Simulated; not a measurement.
# From contact to tunnelling in a linear Tc chain

Aim: how does the conductance of a linear Tc chain fall as one bond is opened?

Calculated with an electronic-structure code; DFT revPBE, plane waves, PAW; relaxation of a chain's period, in the first sound run; inputs show where later runs differ.

**1. Starting point**

The cell holds 1 atom: 1 Tc. Its edges and angles: a = 7.500 Å, b = 7.500 Å, c = 2.734 Å, α = 90.0°, β = 90.0°, γ = 90.0°. Vacuum lies along a and b. The structure's axis is c.

**2. Relaxation of atoms and period**

Band widths follow the bond lengths, so the chain is relaxed first. The atoms and the third cell vector are free; the box across stays fixed as vacuum. Moments are seeded so that a magnetic state can form if it lies lower. A Fermi-Dirac smearing is set since the result may be a metal. The pressure printed is a third of the stress's trace over the whole box, vacuum included; only the stress along the axis is relaxed.

Contents of input.yaml:

```yaml
crystal:
  lattice:
    - [7.5, 0.0, 0.0]
    - [0.0, 7.5, 0.0]
    - [0.0, 0.0, 2.7342]
  atoms:
    - { symbol: Tc, position: [0.5, 0.5, 0.0], spin: 2.0 }
magnetization:
  spin_polarized: true
kpoints:
  mp_grid: { grid: [1, 1, 30] }
scf:
  occupations: { method: fermi_dirac, width: 0.05 }
hamiltonian:
  xc: revpbe
relax:
  cell: { fix: [a, b, alpha, beta, gamma] }
  max_steps: 60
```

Command:

```sh
$ dft run input.yaml --threads 4 --pin off --max-ram 8192MiB --backend cpu --events-out ev --progress --plain --runs-dir out
```

Numbers of over 12 decimals in the logs are rounded to 6 here.

The log of the run:

```text
Engine: dft, x86_64-unknown-linux-gnu
Pseudopotentials: kind: paw
Pseudopotential: Tc, paw, valence charge 15, recommended cutoff 500 eV (normal), Tc.paw
Functional definition: revPBE
  parameter kappa = 1.245
  parameter beta = 0.066725
  exchange = pbe_x(kappa = kappa, mu = beta*pi^2/3)
  correlation = pbe_c(beta = beta)
Crystal: 1 atoms, lattice volume = 153.799 Å³
Basis set: ecut = 500 eV, 3865 PW (Γ), exchange–correlation on 120×120×40 points (8 copies of the dense FFT grid, shifted against one another)
Bands: 13, of which v1, the nominal top of the filled ones, is band 8 counted from 1 (7 counted from 0)
Symmetry: 16 space group operations
Space group: P4/mmm (ITA 123), of the structure as read, at distance tolerance 5.4e-5 Å
Magnetic group: BNS 123.339 (UNI 999), of the structure as read, at distance tolerance 5.4e-5 Å
k-points: 16 of 30
Non-local potential: Tc, projectors of the file, l = 0: 3, l = 1: 3, l = 2: 2, l = 3: 2
PAW form: soft (Blöchl's): semilocal exchange-correlation on the pseudo side does not see the compensation charge
PAW frozen core: Tc, regenerated for the run's functional, and the local potential with it (the file was generated under x = pbe(κ = 0.804, μ = 0.219515), c = pbe(β = 0.066725))
PAW one-centre angular grid: Tc, 590 points (default); XC on 64 Gauss nodes
Initial density: superposition of atomic densities (neutral atoms: chi_scale 0, normalization atom)
Starting moments: Σ|m| = 2 μB on 1 of 1 site
Initial wavefunctions: pseudopotential atomic-orbital guess
Functional: x = revpbe(κ = 1.245, μ = 0.219515), c = pbe(β = 0.066725)
SCF iter   1: F=—  HF=-5397.877185 eV  |F-HF|=—  |Δ(HF+E_count)|=         —  Δρ=1.86e-2 (↑1.83e-2 ↓1.86e-2)  dr2=1.35e0  dr2_m=3.32e-1  M=2.557 μB ∫|m|=2.557 μB  β_m=0.30  ethr=3.10e-3  ⟨swp⟩=5.5  Hψ=2229  notcnv=0
Mixer restart at iter 1: flushing history
preconditioner: auto → LDOS  [metal: Δε(μ)=0.035 eV  Ē_g=4.684 eV  σ=0.050 eV  W_gap=0.17  n_scr=12 (ndim 8)  ℏωp=7.9 eV  f_vac=0.616  D(μ)=4.49/eV (n_scr^D=22)]
spin=Collinear: LDOS preconditioning applied to the charge; magnetization (m = ρ↑ − ρ↓) channel mixes plain (no charge-response kernel on spin).
SCF iter   2: F=—  HF=-5398.037533 eV  |F-HF|=—  |Δ(HF+E_count)|=   1.60e-1  Δρ=1.35e-2 (↑1.34e-2 ↓1.35e-2)  dr2=7.05e-1  dr2_m=1.85e-1  M=2.698 μB ∫|m|=2.698 μB  β_m=0.65  ethr=3.10e-3  ⟨swp⟩=2.3  Hψ=858  notcnv=0  defer=2
SCF iter   3: F=—  HF=-5398.324043 eV  |F-HF|=—  |Δ(HF+E_count)|=   2.87e-1  Δρ=6.53e-3 (↑6.53e-3 ↓5.60e-3)  dr2=6.69e-2  dr2_m=4.33e-2  M=3.315 μB ∫|m|=3.315 μB  β_m=0.82  ethr=3.10e-3  ⟨swp⟩=3.2  Hψ=838  notcnv=0  defer=2
SCF iter   4: F=—  HF=-5398.466094 eV  |F-HF|=—  |Δ(HF+E_count)|=         —  Δρ=5.19e-3 (↑5.19e-3 ↓3.79e-3)  dr2=1.77e-2  dr2_m=2.36e-2  M=3.778 μB ∫|m|=3.778 μB  β_m=0.82  ethr=4.46e-4  ⟨swp⟩=3.3  Hψ=1057  notcnv=0  defer=4
Mixer restart at iter 4: flushing history
SCF iter   5: F=—  HF=-5398.467518 eV  |F-HF|=—  |Δ(HF+E_count)|=   1.42e-3  Δρ=2.00e-3 (↑2.00e-3 ↓1.22e-3)  dr2=2.45e-3  dr2_m=3.37e-3  M=3.825 μB ∫|m|=3.825 μB  β_m=0.91  ethr=1.18e-4  ⟨swp⟩=2.7  Hψ=798  notcnv=0  defer=5
SCF iter   6: F=—  HF=-5398.468173 eV  |F-HF|=—  |Δ(HF+E_count)|=   6.55e-4  Δρ=2.61e-4 (↑2.61e-4 ↓2.11e-4)  dr2=1.49e-4  dr2_m=4.69e-5  M=3.857 μB ∫|m|=3.857 μB  β_m=0.89  ethr=1.63e-5  ⟨swp⟩=2.9  Hψ=800  notcnv=0  defer=6
SCF iter   7: F=—  HF=-5398.468218 eV  |F-HF|=—  |Δ(HF+E_count)|=   4.50e-5  Δρ=7.62e-5 (↑6.04e-5 ↓7.62e-5)  dr2=1.36e-5  dr2_m=2.33e-6  M=3.858 μB ∫|m|=3.858 μB  β_m=0.94  ethr=9.93e-7  ⟨swp⟩=2.2  Hψ=806  notcnv=0  defer=6
SCF iter   8: F=—  HF=-5398.468247 eV  |F-HF|=—  |Δ(HF+E_count)|=   2.90e-5  Δρ=3.96e-5 (↑3.96e-5 ↓2.14e-5)  dr2=2.47e-6  dr2_m=6.88e-7  M=3.859 μB ∫|m|=3.859 μB  β_m=0.94  ethr=9.03e-8  ⟨swp⟩=2.2  Hψ=687  notcnv=0  defer=6
SCF iter   9: F=—  HF=-5398.468248 eV  |F-HF|=—  |Δ(HF+E_count)|=   1.21e-6  Δρ=5.73e-6 (↑5.73e-6 ↓4.85e-6)  dr2=6.87e-8  dr2_m=7.93e-9  M=3.860 μB ∫|m|=3.860 μB  β_m=0.97  ethr=1.65e-8  ⟨swp⟩=2.6  Hψ=744  notcnv=0  defer=6
SCF iter  10: F=-5398.468248 eV  HF=-5398.468248 eV  |F-HF|=5.62e-8  |Δ(HF+E_count)|=   1.80e-7  Δρ=1.27e-6 (↑1.27e-6 ↓7.45e-7)  dr2=1.92e-9  dr2_m=9.39e-10  M=3.860 μB ∫|m|=3.860 μB  ethr=4.58e-10  ⟨swp⟩=2.5  Hψ=1506  notcnv=0
SCF 1 converged in 10 iterations: F = -5398.468248 eV  dr2 = 1.92e-9
  greatest PAW one-centre occupation: 0.989 electrons in one spin orbital (limit 2), on the Tc atom at site 0 (counted from 0), in its partial waves of l = 0
relax step   1: F+E_penalty+E_count = -5398.46824843 eV  Δ(F+E_penalty+E_count) = +0.000e0 eV  max|allowed force component| = 0.000e0 eV/Å  Δτ_max = 0.0000 Å  P = -1.107 GPa  Ω = 153.799 Å³  fix = [a, b, alpha, beta, gamma]  reactions: a -0.138, b -0.138 GPa  (10 SCF iters, dr2 threshold 1.00e-7 eV, accepted)
Crystal: 1 atoms, lattice volume = 146.301 Å³
Basis set: ecut = 500 eV, 3745 PW (Γ), exchange–correlation on 120×120×40 points (8 copies of the dense FFT grid, shifted against one another)
Initial density: handed on by an earlier stage of this run
Starting moments: Σ|m| = 2 μB on 1 of 1 site; this step starts from the density that it was given
Initial wavefunctions: those handed on with the density
iter 1 solved again at ethr=1.06e-4 eV; its pass at ethr=3.10e-3 eV (dr2=1.59e-2 eV) is discarded
SCF iter   1: F=—  HF=-5398.635549 eV  |F-HF|=—  |Δ(HF+E_count)|=         —  Δρ=6.99e-3 (↑6.99e-3 ↓4.69e-3)  dr2=1.67e-2  dr2_m=4.05e-2  M=3.495 μB ∫|m|=3.495 μB  β_m=0.30  ethr=1.06e-4  ⟨swp⟩=1.0  Hψ=2922  notcnv=0
preconditioner: auto → LDOS  [metal: Δε(μ)=0.099 eV  Ē_g=5.065 eV  σ=0.050 eV  W_gap=0.45  n_scr=12 (ndim 8)  ℏωp=8.1 eV  f_vac=0.661  D(μ)=2.28/eV (n_scr^D=12)]
spin=Collinear: LDOS preconditioning applied to the charge; magnetization (m = ρ↑ − ρ↓) channel mixes plain (no charge-response kernel on spin).
SCF iter   2: F=—  HF=-5398.626357 eV  |F-HF|=—  |Δ(HF+E_count)|=   9.19e-3  Δρ=4.88e-3 (↑4.88e-3 ↓3.43e-3)  dr2=7.15e-3  dr2_m=2.07e-2  M=3.492 μB ∫|m|=3.492 μB  β_m=0.65  ethr=1.06e-4  ⟨swp⟩=2.2  Hψ=582  notcnv=0
SCF iter   3: F=—  HF=-5398.618744 eV  |F-HF|=—  |Δ(HF+E_count)|=   7.61e-3  Δρ=6.05e-4 (↑6.05e-4 ↓4.53e-4)  dr2=1.75e-4  dr2_m=2.89e-4  M=3.465 μB ∫|m|=3.465 μB  β_m=0.74  ethr=4.77e-5  ⟨swp⟩=2.4  Hψ=801  notcnv=0
SCF iter   4: F=—  HF=-5398.619032 eV  |F-HF|=—  |Δ(HF+E_count)|=   2.88e-4  Δρ=1.14e-4 (↑1.14e-4 ↓1.11e-4)  dr2=1.69e-5  dr2_m=3.38e-6  M=3.457 μB ∫|m|=3.457 μB  β_m=0.87  ethr=1.17e-6  ⟨swp⟩=2.8  Hψ=839  notcnv=0
[...]
relax step   5: F+E_penalty+E_count = -5399.06384901 eV  Δ(F+E_penalty+E_count) = -1.342e-1 eV  max|allowed force component| = 0.000e0 eV/Å  Δτ_max = 0.0000 Å  P = -0.607 GPa  Ω = 123.808 Å³  energy of the carried Pulay correction = +2.146e-4 eV  fix = [a, b, alpha, beta, gamma]  reactions: a -0.221, b -0.221 GPa  (15 SCF iters, dr2 threshold 1.00e-7 eV, accepted)
[...]
relax step   6: F+E_penalty+E_count = -5398.90748478 eV  Δ(F+E_penalty+E_count) = +1.564e-1 eV  max|allowed force component| = 0.000e0 eV/Å  Δτ_max = 0.0000 Å  P = +2.799 GPa  Ω = 116.139 Å³  energy of the carried Pulay correction = +2.726e-4 eV  fix = [a, b, alpha, beta, gamma]  (8 SCF iters, dr2 threshold 1.00e-7 eV, rejected (line search))
[...]
relax step   7: F+E_penalty+E_count = -5399.06936683 eV  Δ(F+E_penalty+E_count) = -5.518e-3 eV  max|allowed force component| = 0.000e0 eV/Å  Δτ_max = 0.0000 Å  P = -0.251 GPa  Ω = 122.772 Å³  energy of the carried Pulay correction = +2.223e-4 eV  fix = [a, b, alpha, beta, gamma]  reactions: a -0.222, b -0.222 GPa  (10 SCF iters, accepted)
[...]
relax step   8: F+E_penalty+E_count = -5399.06964287 eV  Δ(F+E_penalty+E_count) = -2.760e-4 eV  max|allowed force component| = 0.000e0 eV/Å  Δτ_max = 0.0000 Å  P = -0.143 GPa  Ω = 122.474 Å³  energy of the carried Pulay correction = +2.246e-4 eV  fix = [a, b, alpha, beta, gamma]  reactions: a -0.222, b -0.222 GPa  (7 SCF iters, dr2 threshold 1.00e-7 eV, accepted)
Basis set: ecut = 500 eV, 3071 PW (Γ), exchange–correlation on 120×120×32 points (8 copies of the dense FFT grid, shifted against one another)
Initial wavefunctions: pseudopotential atomic-orbital guess (no wavefunctions were taken with the density)
iter 1 solved again at ethr=1.46e-7 eV; its pass at ethr=3.10e-3 eV (dr2=2.19e-5 eV) is discarded
SCF iter   1: F=—  HF=-5399.069114 eV  |F-HF|=—  |Δ(HF+E_count)|=         —  Δρ=6.79e-5 (↑6.79e-5 ↓6.79e-5)  dr2=5.51e-6  dr2_m=2.08e-11  M=0.000 μB ∫|m|=0.000 μB  β_m=0.65  ethr=1.46e-7  ⟨swp⟩=3.6  Hψ=3648  notcnv=0
preconditioner: auto → Resta (q_TF=auto, 1.923 Å⁻¹)  ε∞=3.0  [insulator: Δε(μ)=0.212 eV  Ē_g=6.338 eV  σ=0.050 eV  W_gap=0.73  n_scr=20 (ndim 8)  ℏωp=8.9 eV  f_vac=0.660  D(μ)=1.55/eV (n_scr^D=8)  ε∞_Penn≈3.0  vacuum switching on, ρ_ref=2.9e-3 e/Å³]
spin=Collinear: Resta preconditioning applied to the charge; magnetization (m = ρ↑ − ρ↓) channel mixes plain (no charge-response kernel on spin).
SCF iter   2: F=—  HF=-5399.069116 eV  |F-HF|=—  |Δ(HF+E_count)|=   2.55e-6  Δρ=2.58e-5 (↑2.58e-5 ↓2.57e-5)  dr2=7.26e-7  dr2_m=1.25e-11  M=0.000 μB ∫|m|=0.000 μB  β_m=0.45  ethr=3.67e-8  ⟨swp⟩=2.9  Hψ=664  notcnv=0
SCF iter   3: F=—  HF=-5399.069120 eV  |F-HF|=—  |Δ(HF+E_count)|=   3.29e-6  Δρ=1.76e-5 (↑1.76e-5 ↓1.75e-5)  dr2=2.80e-7  dr2_m=8.85e-12  M=0.000 μB ∫|m|=0.000 μB  β_m=0.72  ethr=4.84e-9  ⟨swp⟩=2.4  Hψ=572  notcnv=0
SCF iter   4: F=—  HF=-5399.069123 eV  |F-HF|=—  |Δ(HF+E_count)|=   3.72e-6  Δρ=5.10e-6 (↑5.10e-6 ↓5.04e-6)  dr2=1.51e-7  dr2_m=2.46e-12  M=0.000 μB ∫|m|=0.000 μB  β_m=0.86  ethr=1.87e-9  ⟨swp⟩=2.1  Hψ=638  notcnv=0
SCF iter   5: F=—  HF=-5399.069124 eV  |F-HF|=—  |Δ(HF+E_count)|=   5.18e-7  Δρ=9.00e-7 (↑8.94e-7 ↓9.00e-7)  dr2=3.92e-9  dr2_m=1.97e-13  M=0.000 μB ∫|m|=0.000 μB  β_m=0.93  ethr=1.01e-9  ⟨swp⟩=2.2  Hψ=652  notcnv=0
SCF iter   6: F=—  HF=-5399.069124 eV  |F-HF|=—  |Δ(HF+E_count)|=   1.82e-8  Δρ=1.41e-7 (↑1.35e-7 ↓1.41e-7)  dr2=9.76e-11  dr2_m=3.69e-14  M=0.000 μB ∫|m|=0.000 μB  β_m=0.97  ethr=2.62e-11  ⟨swp⟩=2.0  Hψ=614  notcnv=0
SCF iter   7: F=—  HF=-5399.069124 eV  |F-HF|=—  |Δ(HF+E_count)|=   1.72e-7  Δρ=7.72e-8 (↑7.70e-8 ↓7.72e-8)  dr2=1.30e-11  dr2_m=7.45e-15  M=0.000 μB ∫|m|=0.000 μB  β_m=0.91  ethr=1.00e-12  ⟨swp⟩=2.6  Hψ=676  notcnv=0
SCF iter   8: F=—  HF=-5399.069124 eV  |F-HF|=—  |Δ(HF+E_count)|=  1.00e-11  Δρ=2.92e-8 (↑2.92e-8 ↓2.78e-8)  dr2=2.06e-12  dr2_m=2.65e-15  M=0.000 μB ∫|m|=0.000 μB  β_m=0.95  ethr=1.00e-12  ⟨swp⟩=1.0  Hψ=416  notcnv=0
SCF iter   9: F=-5399.069124 eV  HF=-5399.069124 eV  |F-HF|=1.82e-12  |Δ(HF+E_count)|=  1.73e-11  Δρ=9.96e-9 (↑9.96e-9 ↓9.41e-9)  dr2=6.60e-13  dr2_m=1.52e-16  M=0.000 μB ∫|m|=0.000 μB  ethr=1.00e-12  ⟨swp⟩=4.2  Hψ=1566  notcnv=0
the starting moments were not kept: the SCF closed with an absolute magnetisation of 4.0e-8 μB, where they sum to 2 μB in size (1 site). That is at most 0.1 of that sum. Measured as dr2_m measures the in/out step, that magnetisation stands 5.7e-16 eV from none, at or under the dr2_threshold of 1.0e-11 eV: it is no larger than a step whose dr2_m would equal this threshold.
SCF 9 converged in 9 iterations: F = -5399.069124 eV  dr2 = 6.60e-13
relax step   9: F+E_penalty+E_count = -5399.06912376 eV  Δ(F+E_penalty+E_count) = +5.191e-4 eV  max|allowed force component| = 0.000e0 eV/Å  Δτ_max = 0.0000 Å  P = -0.141 GPa  Ω = 122.474 Å³  fix = [a, b, alpha, beta, gamma]  reactions: a -0.221, b -0.221 GPa  stress off target by 2.00e-2 GPa on what of the cell is left free  SCF on the basis re-selected at this cell (its energy is not comparable with the rows above)  (9 SCF iters)
basis re-selected at this cell: Δ(F+E_penalty+E_count) = +5.191e-4 eV, ΔP = +0.002 GPa vs the last step (what re-selecting the basis moved, of the pressure what is left beyond the Pulay correction that the steps carried, after the strain that the cell walked since its last selection, with what the two solves' SCF thresholds leave and, on support functions, any second-order correction that the steps lacked; it is no measure of the basis error at this ecutwfc). The dense FFT grid was sized anew with the basis: this SCF ran on 60×60×16 points, the steps before it on 60×60×20, so part of this shift can come from that change (see relax.cell in the input reference). [rest of the remark cut]
SCF converged after 9 iterations
Magnetization: 0.0000 μB (7.5000 up, 7.5000 down)
Absolute magnetization: 0.0000 μB (∫|ρ↑−ρ↓|, with the PAW one-centre terms)
Spin contamination: 0.0000 ħ² per cell (⟨S²⟩ above its minimum at these occupations)
Per-site moments (μB) at R_I (Å): [(2.3142917509524713e-8, 0.898139)]
Free energy (F): -5399.069124 eV
Harris-Foulkes:  -5399.069124 eV  (|F-HF|=1.82e-12)
Internal energy: -5399.055771 eV  (E = F + TS)
E sigma→0 (E₀):  -5399.062447 eV
Entropy (-TS):   -0.013353 eV (-13.353 meV/atom)
Fermi energy:    -1.519639 eV
--- Per-component energies (eV) ---
  E_band       = -401.426463
  E_kinetic    = 627.481720
  E_local      = -4115.424412  (includes V_loc(G=0)·N_el)
  E_nonlocal   = 285.828819
  E_hartree    = 1605.519738
  E_xc         = -236.899206
  E_vxc        = -290.751296  (∫ρ·V_xc dr)
  E_paw        = -3283.287318  (= ΣΔE_a)
  E_vpaw       = -119.600792  (= ΣTr[D̂ρ^β])
  E_aug_tail   = -0.000035  (compensation charges beyond the density's cutoff)
  E_ewald      = -282.207520
  E_core_change = -0.067556  (= ΣΔE_core)
  E_smearing   = -0.013353  (= −TS)
  E_closure    = 0.000000  (closes the sum)
  Σ components = -5399.069124   (vs F -5399.069124, Δ=0.00e0)
--- Forces (eV/Å), atoms counted from 1 ---
  atom   1  Tc     0.00000000     0.00000000     0.00000000
  max |Σ_I F_I| component: 1.39e-28 eV/Å
--- Stress (GPa, compression-positive) ---
       -0.221004       0.000000       0.000000
        0.000000      -0.221004       0.000000
        0.000000       0.000000       0.019957
  P = ⅓ Tr σ = -0.1407 GPa (-1.407 kbar)
--- Relaxed structure (8 steps of the walk, 7 accepted, 1 SCFs on fresh bases) ---
  F+E_penalty+E_count = -5399.06912376 eV   max|allowed force component| = 0.000e0 eV/Å   (the final SCF, on the basis selected at the relaxed cell)
  cell:  # Å, volume = 122.4736 Å³
    - [7.5, 0.0, 0.0]
    - [0.0, 7.5, 0.0]
    - [0.0, 0.0, 2.177308]
  atoms:
    - { symbol: Tc, position: [0.5, 0.5, 0.0] }
```

The job ended after 7.6 s (4 threads of AMD EPYC 9R45, shared host; peak memory 0.52 GiB; 25 s of CPU time).

Relaxation path:

```tsv
step	energy less that of the first step (eV)	largest force component (eV/Å)	pressure (GPa)	volume (Å³)
1	0.0000	0.0000	-1.11	153.80
2	-0.1509	0.0000	-1.17	146.30
3	-0.3131	0.0000	-1.38	138.80
4	-0.4614	0.0000	-0.81	131.31
5	-0.5956	0.0000	-0.61	123.81
6	-0.4392	0.0000	2.80	116.14
7	-0.6011	0.0000	-0.25	122.77
8	-0.6014	0.0000	-0.14	122.47
9*	-0.6009	0.0000	-0.14	122.47
```

Relaxation steps marked * repeat the geometry before them on a plane-wave basis chosen anew for their cell, so energy and pressure can jump there. Relaxation step 6 was tried and not accepted.

```tsv
cell as run	before	after	change
c (Å)	2.734	2.177	-20.4 %
```

Final coordinates:

```
Tc
1.0
     7.50000    0.00000    0.00000
     0.00000    7.50000    0.00000
     0.00000    0.00000    2.17731
Tc
1
Direct
  0.50000 0.50000 0.00000
```

This step gave:

```
energy at zero smearing    : -5399.0624 eV
cell length along the wire : 2.177 Å
```

The cell's length comes to 2.177 Å with no moment. That is -20 % against the start, more than a small adjustment.

The cell shrank by 20.4 % in its periodic edges.

**3. The wire at its relaxed period**

This step: DFT revPBE, plane waves, PAW; channels and complex bands of a perfect chain.

At the relaxed period the Bloch states of the perfect chain are found at each energy: those that move forward count the open channels, and those that decay describe how a disturbance dies away inside the wire itself. An energy step of 0.035 eV is under the 0.039 eV that the program asks for its thermal average at 300 K.

input.yaml, the sections that differ from step 2:

```yaml
crystal:
  lattice:
    - [7.5, 0.0, 0.0]
    - [0.0, 7.5, 0.0]
    - [0.0, 0.0, 2.1773077047]
  atoms:
    - { symbol: Tc, position: [0.5, 0.5, 0.0] }
kpoints:
  mp_grid: { grid: [1, 1, 37] }
output:
  transmission:
    e_range: [-2, 2]
    de: 0.035
    kmesh: [1, 1]
    reduced_basis: true
    leads: [[0, 0]]
# scf, hamiltonian: as in step 2
# magnetization: removed
# relax: removed
```

The log of the run:

```text
[...]
Crystal: 1 atoms, lattice volume = 122.474 Å³
Basis set: ecut = 500 eV, 3071 PW (Γ)
Bands: 12, of which v1, the nominal top of the filled ones, is band 8 counted from 1 (7 counted from 0)
Symmetry: 16 space group operations
[...]
k-points: 19 of 37
[...]
SCF iter   1: F=—  HF=-5400.015676 eV  |F-HF|=—  |Δ(HF+E_count)|=         —  Δρ=3.52e-2  dr2=3.29e0  ethr=3.10e-3  ⟨swp⟩=6.3  Hψ=1396  notcnv=0
[...]
SCF iter   7: F=-5399.066354 eV  HF=-5399.066354 eV  |F-HF|=5.64e-8  |Δ(HF+E_count)|=   1.33e-7  Δρ=6.77e-6  dr2=1.86e-8  ethr=6.67e-10  ⟨swp⟩=5.1  Hψ=980  notcnv=0
SCF 1 converged in 7 iterations: F = -5399.066354 eV  dr2 = 1.86e-8
[...]
transmission: 3 of 18 steps passed
transmission: 6 of 18 steps passed
[...]
transmission: 18 of 18 steps passed
SCF converged after 7 iterations
Free energy (F): -5399.066354 eV
[...]
Internal energy: -5399.053316 eV  (E = F + TS)
E sigma→0 (E₀):  -5399.059835 eV
Entropy (-TS):   -0.013037 eV (-13.037 meV/atom)
Fermi energy:    -1.485786 eV
[...]
--- Band table (eV; the first three rows and the last of 19) ---
  k-point 0: bands = [... 4 lower, -6.8024, -2.9183, -2.8296, -2.8171, 1.0628, 1.0628, 2.4351, 2.4351]
  k-point 1: bands = [... 4 lower, -6.7287, -2.8962, -2.8170, -2.8046, 0.9888, 0.9888, 2.4463, 2.4463]
  k-point 2: bands = [... 4 lower, -6.5098, -2.8298, -2.7795, -2.7673, 0.7698, 0.7698, 2.4886, 2.4886]
  k-point 18: bands = [... 4 lower, -5.5913, -5.5913, -0.7093, -0.7083, 1.2631, 5.0988, 8.9867, 8.9867]
--- Transmission ---
  basis      : 593 plane waves across, 3 finite elements along
  points     : 1, standing for a mesh of 1 x 1
  filling    : by the input's occupations and mesh, since the crystals that have channels conduct as metals do. If one of these is a semiconductor, that mesh has misplaced its level
  energies   : 115 from -2.000000 to 1.990000 eV about the Fermi level, 0.035000 eV apart; the leads are filled to 0.000000 eV, and channels, transmission and decay are at -0.005000 eV
  crystal 0  : Tc1, at the sites [0, 0], period 2.1773 Å: whole cells are its period
    offset         : up to 0.0000 Å between an atom of the period and one for which it stands
    filled         : 21.8 meV under the level at which it is neutral
    channels       : 6.000000e0 a spin
    conductance    : 8.2646e14 S/m² at 300 K; may be off by some 0.0 % by where its bands' edges are placed, 0.0 % from the distance to neutral
```

Run time: 4 s. Hardware: 4 threads; peak memory 0.45 GiB.

Numbers from this step:

```yaml
energy_at_zero_smearing: -5399.0598 eV
channels_at_the_energy_nearest_the_fermi_level_one_spin: 6
conductance_of_the_lead_as_this_run_defines_it: 6.000 G₀
band_gap: 0 eV
```

Table of open channels of the lead, one spin by energy, zero at the Fermi level:

```tsv
energy (eV)	open channels of the lead, one spin
-2.000	3
-1.895	3
-1.790	3
-1.685	3
-1.615	3
-1.510	3
-1.405	4
-1.300	6
-1.195	6
-1.090	6
-0.985	6
-0.915	6
-0.810	6
-0.705	6
-0.600	6
-0.495	6
-0.390	6
-0.285	6
-0.215	6
-0.110	6
-0.005	6
0.100	6
0.205	6
0.310	6
0.415	6
0.485	6
0.590	6
0.695	6
0.800	4
0.905	4
1.010	4
1.115	4
1.185	4
1.290	4
1.395	4
1.500	4
1.605	4
1.710	4
1.815	4
1.885	4
```

The slowest values at each energy, most degenerate partners merged, listed up to 1.5 1/Å. Table of Im kz of the slowest decaying states by energy, zero at the Fermi level:

```tsv
energy (eV)	decay 1 (Å⁻¹)	decay 2 (Å⁻¹)	decay 3 (Å⁻¹)	decay 4 (Å⁻¹)
-2.000	0.399	0.547	0.554	1.24
-1.790	0.316	0.455	0.462	1.22
-1.615	0.225	0.357	0.366	1.20
-1.405	0.171	0.188	1.18	1.26
-1.195	1.15	1.24	1.38	-
-0.985	1.13	1.21	1.36	-
-0.810	1.11	1.19	1.34	1.50
-0.600	1.08	1.17	1.32	1.48
-0.390	1.06	1.15	1.30	1.46
-0.215	1.03	1.12	1.28	1.45
-0.005	1.01	1.10	1.26	1.43
0.205	0.978	1.07	1.23	1.41
0.415	0.949	1.05	1.21	1.39
0.590	0.924	1.03	1.19	1.37
0.800	0.0754	0.0772	0.893	0.997
1.010	0.263	0.263	0.861	0.969
1.185	0.343	0.343	0.833	0.945
1.395	0.413	0.414	0.798	0.914
1.605	0.469	0.469	0.762	0.883
1.815	0.515	0.515	0.724	0.851
```

By hand: the program gives 8.2646 × 10^14 S/m² over the cell's cross-section of 56.25 Å² = 5.625 × 10^-19 m², so one cell conducts 4.649 × 10^-4 S. Divided by G0 = 2e²/h = 7.748 × 10^-5 S this is 6.00 G0, a resistance of 2.15 kΩ.

At the computed energy nearest the Fermi level there are 6 channels a spin, and the thermal average gives 6.00 G₀.

(Continued in part 2 of 4.)

[Logs are printed without paths, hosts, clocks, repeated set-up lines and the standing remarks that a program may print on its own settings, such as how far it seeks lower states.]

[Hosts, paths, dates, database ids (printed as entryN), source tags and the programs' standing remarks are cut or masked in the printed files.]
